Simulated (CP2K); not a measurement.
# NEXAFS of tert-butanol from linear-response TDDFT, part 3 of 3

Aim: the absorption lines of gas-phase tert-butanol (C K edge), atom by atom, and how they depend on functional, basis and the core-level correction.

CP2K 2026.2; core excitations of tert-butanol by linear-response TDDFT with core-valence separation.

So far. Step 6 (GW2X on another functional, C K edge): Against PBEh(45%) in aug-cc-pVDZ, the leading lines move by +5.62 eV (C1, to 289.06) and +4.78 eV (C2, to 290.40). The next line of C1 over the strength cut lies 0.63 eV higher, against 0.76. Step 7 (Another basis, C K edge): Against PBEh(45%) in aug-cc-pVDZ, the leading lines move by +1.25 eV (C1, to 284.69) and +0.61 eV (C2, to 286.23); the strength of C1's goes from 0.0075 to 0.0179.

### 8. Scalar relativity, C K edge

Level of this step: core excitations by linear-response TDDFT with core-valence separation, all-electron GAPW, PBEh(45%) (CP2K).

Changed: relativity from none to ZORA.

Input file run.inp:

```
&GLOBAL
  PROJECT mol
  RUN_TYPE ENERGY
  PRINT_LEVEL LOW
  PREFERRED_DIAG_LIBRARY SCALAPACK
&END GLOBAL
&FORCE_EVAL
  &DFT
    BASIS_SET_FILE_NAME EMSL_BASIS_SETS
    POTENTIAL_FILE_NAME POTENTIAL
    AUTO_BASIS RI_XAS MEDIUM
    CHARGE 0
    &MGRID
      CUTOFF 300
      REL_CUTOFF 50
      NGRIDS 5
    &END MGRID
    &QS
      METHOD GAPW
    &END QS
    &POISSON
      PERIODIC NONE
      PSOLVER WAVELET
    &END POISSON
    &SCF
      SCF_GUESS ATOMIC
      EPS_SCF 1.0E-07
      MAX_SCF 60
    &END SCF
    &RELATIVISTIC
      METHOD ZORA
      ZORA_TYPE MP
      TRANSFORMATION ATOM
    &END RELATIVISTIC
    &XC
      &XC_FUNCTIONAL
        &HYB_GGA_XC_PBEH
          _BETA 0.45
        &END HYB_GGA_XC_PBEH
      &END XC_FUNCTIONAL
      &HF
        FRACTION 0.45
        &MEMORY
          MAX_MEMORY 6000
        &END MEMORY
      &END HF
    &END XC
    &XAS_TDP
      &DONOR_STATES
        DEFINE_EXCITED BY_INDEX
        ATOM_LIST 1 2
        STATE_TYPES 1s 1s
        N_SEARCH 5
        LOCALIZE
      &END DONOR_STATES
      TAMM_DANCOFF T
      N_EXCITED 30
      GRID C 150 200
      &KERNEL
        RI_REGION 3
        &XC_FUNCTIONAL
          &HYB_GGA_XC_PBEH
            _BETA 0.45
          &END HYB_GGA_XC_PBEH
        &END XC_FUNCTIONAL
        &EXACT_EXCHANGE
          FRACTION 0.45
        &END EXACT_EXCHANGE
      &END KERNEL
    &END XAS_TDP
    &LOCALIZE
    &END LOCALIZE
  &END DFT
  &SUBSYS
    &CELL
      ABC 13 13 13
      PERIODIC NONE
    &END CELL
    &TOPOLOGY
      &CENTER_COORDINATES
      &END CENTER_COORDINATES
    &END TOPOLOGY
    &COORD
      C    -0.169015   -1.380706   -0.431951
      C    -0.098728    0.008136    0.214276
      C    -0.600225    1.093712   -0.743376
      C     1.320800    0.317448    0.686628
      O    -0.903908    0.020566    1.429343
      H     0.466620   -1.433810   -1.327460
      H     0.167140   -2.147269    0.278631
      H    -1.197970   -1.621312   -0.738562
      H    -0.563500    2.074560   -0.251303
      H     0.017081    1.136176   -1.652028
      H    -1.638121    0.898533   -1.052015
      H     2.016290    0.329105   -0.163247
      H     1.658391   -0.438661    1.407130
      H     1.350224    1.299861    1.175811
      H    -1.825080   -0.156339    1.168123
    &END COORD
    &KIND C
      BASIS_SET aug-cc-pVDZ
      POTENTIAL ALL
    &END KIND
    &KIND O
      BASIS_SET aug-cc-pVDZ
      POTENTIAL ALL
    &END KIND
    &KIND H
      BASIS_SET aug-cc-pVDZ
      POTENTIAL ALL
    &END KIND
  &END SUBSYS
&END FORCE_EVAL
```

Started as:

```console
OMP_NUM_THREADS=2 cp2k.psmp -i run.inp -o run.out
```

Numbers of over 12 decimals in the logs are rounded to 6 here.

The program printed:

```text
 [... SCF ...]
 Total energy:                                              -233.613731
 [...]
  # Start of calculations for donor state of type 1s for atom   1 of kind C
    The following localized MO(s) have been associated with the donor state(s)
    based on the overlap with the components of a minimal STO basis:
                                             Spin   MO index     overlap(sum)
                                                1          4          0.98401
[...]
Mulliken population analysis retricted to the associated MO(s) yields:
                                                  Spin  MO index     charge
                                                     1         2      0.984
    Calculations done:
    First singlet XAS excitation energy (eV):                285.925194
  !===========================================================================!
  !     End of TDDFPT driven X-rays absorption spectroscopy calculations      !
  !===========================================================================!
 ENERGY| Total FORCE_EVAL ( QS ) energy [hartree]           -233.613731
```

It took 2.1 min on 2 threads of Intel Xeon Platinum 8375C at 2.90GHz (Ice Lake), shared host; peak memory 2.2 GiB; 3.6 min of CPU time.

Against PBEh(45%) in aug-cc-pVDZ, the leading lines move by +0.30 eV (C1, to 283.74) and +0.31 eV (C2, to 285.93).

### 9. Another input, C K edge

In this try the input is made faulty on purpose, to show what that does.

Input file run.inp:

```
&GLOBAL
  PROJECT mol
  RUN_TYPE ENERGY
  PRINT_LEVEL LOW
  PREFERRED_DIAG_LIBRARY SCALAPACK
&END GLOBAL
&FORCE_EVAL
  &DFT
    BASIS_SET_FILE_NAME EMSL_BASIS_SETS
    POTENTIAL_FILE_NAME POTENTIAL
    AUTO_BASIS RI_XAS MEDIUM
    CHARGE 0
    &MGRID
      CUTOFF 300
      REL_CUTOFF 50
      NGRIDS 5
    &END MGRID
    &QS
      METHOD GAPW
    &END QS
    &POISSON
      PERIODIC NONE
      PSOLVER WAVELET
    &END POISSON
    &SCF
      SCF_GUESS RESTART
      EPS_SCF 1.0E-07
      MAX_SCF 60
    &END SCF
    &XC
      &XC_FUNCTIONAL
        &HYB_GGA_XC_PBEH
          _BETA 0.45
        &END HYB_GGA_XC_PBEH
      &END XC_FUNCTIONAL
      &HF
        FRACTION 0.45
        &MEMORY
          MAX_MEMORY 6000
        &END MEMORY
      &END HF
    &END XC
    &XAS_TDP
      &DONOR_STATES
        DEFINE_EXCITED BY_INDEX
        ATOM_LIST 1 2
        STATE_TYPES 1s 1s
        N_SEARCH 5
        LOCALIZE
      &END DONOR_STATES
      TAMM_DANCOFF T
      N_EXCITED 2
      GRID C 150 200
      &KERNEL
        RI_REGION 3
        &XC_FUNCTIONAL
          &HYB_GGA_XC_PBEH
            _BETA 0.45
          &END HYB_GGA_XC_PBEH
        &END XC_FUNCTIONAL
        &EXACT_EXCHANGE
          FRACTION 0.45
        &END EXACT_EXCHANGE
      &END KERNEL
    &END XAS_TDP
    &LOCALIZE
    &END LOCALIZE
  &END DFT
  &SUBSYS
    &CELL
      ABC 13 13 13
      PERIODIC NONE
    &END CELL
    &TOPOLOGY
      &CENTER_COORDINATES
      &END CENTER_COORDINATES
    &END TOPOLOGY
    &COORD
      C    -0.169015   -1.380706   -0.431951
      C    -0.098728    0.008136    0.214276
      C    -0.600225    1.093712   -0.743376
      C     1.320800    0.317448    0.686628
      O    -0.903908    0.020566    1.429343
      H     0.466620   -1.433810   -1.327460
      H     0.167140   -2.147269    0.278631
      H    -1.197970   -1.621312   -0.738562
      H    -0.563500    2.074560   -0.251303
      H     0.017081    1.136176   -1.652028
      H    -1.638121    0.898533   -1.052015
      H     2.016290    0.329105   -0.163247
      H     1.658391   -0.438661    1.407130
      H     1.350224    1.299861    1.175811
      H    -1.825080   -0.156339    1.168123
    &END COORD
    &KIND C
      BASIS_SET aug-cc-pVDZ
      POTENTIAL ALL
    &END KIND
    &KIND O
      BASIS_SET aug-cc-pVDZ
      POTENTIAL ALL
    &END KIND
    &KIND H
      BASIS_SET aug-cc-pVDZ
      POTENTIAL ALL
    &END KIND
  &END SUBSYS
&END FORCE_EVAL
```

The program printed:

```text
 [... SCF ...]
 Total energy:                                              -233.459486
 [...]
  # Start of calculations for donor state of type 1s for atom   1 of kind C
    The following localized MO(s) have been associated with the donor state(s)
    based on the overlap with the components of a minimal STO basis:
                                             Spin   MO index     overlap(sum)
                                                1          4          0.99019
[...]
Mulliken population analysis retricted to the associated MO(s) yields:
                                                  Spin  MO index     charge
                                                     1         2      0.990
    Calculations done:
    First singlet XAS excitation energy (eV):                285.624856
  !===========================================================================!
  !     End of TDDFPT driven X-rays absorption spectroscopy calculations      !
  !===========================================================================!
 ENERGY| Total FORCE_EVAL ( QS ) energy [hartree]           -233.459486
```

Run time: 49 s. Hardware: 2 threads; peak memory 2.2 GiB; 86 s of CPU time.

The input has a fault: far too few excited states. Against PBEh(45%) in aug-cc-pVDZ, the leading lines stay where they were.

```csv
atom,energy (eV),states,"strength, one atom"
"C1 (bonded to C and 3 H), 2 alike",283.44,1,0.0075
,284.20,1,0.0190
C2 (bonded to 3 C and O),285.62,1,0.0141
,286.17,1,0.0296
```

### 10. The C K edge level by level

```csv
level,exact exchange (%),C1 (eV),C2 (eV)
PBEh(45%),45,283.44,285.62
PBEh(60%),60,288.20,290.02
PBEh(45%) + GW2X,45,289.71,291.39
PBEh(60%) + GW2X,60,289.06,290.40
```

Leading lines.

### 11. What came out

| Quantity | Value |
| --- | --- |
| C 1s ionisation energy, PBEh(45%) + GW2X | C1 291.84 and C2 293.25 eV |
| C K edge, leading lines, PBEh(45%) + GW2X | C1 289.71 eV and C2 291.39 eV |

ZORA raises the C K line by 0.30 eV in this basis. With GW2X the ionisation energy of C1 follows the functional less (291.84 and 291.96 eV) than the term value does (2.13 and 2.90 eV). At the C K edge the leading line of C1 moves from 283.4 eV (PBEh(45%)) to 288.2 eV (PBEh(60%)); with GW2X it lies at 289.7 eV (PBEh(45%)) and 289.1 eV (PBEh(60%)). At PBEh(45%) + GW2X the leading lines run from C1 (bonded to C and 3 H) to C2 (bonded to 3 C and O) over 1.68 eV. Lines are vertical, at one geometry, with no vibrational structure. GW2X ionisation energies and lines can be off by 1 to 2 eV either way, and a good line position may hide errors that cancel. Atoms with the same bonds but other surroundings in this conformer are left out. These values hold no scalar relativity, about 0.1 eV for C 1s. Rydberg lines, and the discretised continuum above threshold, depend on the basis and the box.

[Banner, clock and machine lines of the logs are left out without a mark of their own.]

[Logs are printed without paths, hosts, clocks, repeated set-up lines and the standing remarks that a program may print on its own settings, such as how far it seeks lower states.]

[Hosts, paths, dates, database ids (printed as entryN), source tags and the programs' standing remarks are cut or masked in the printed files.]
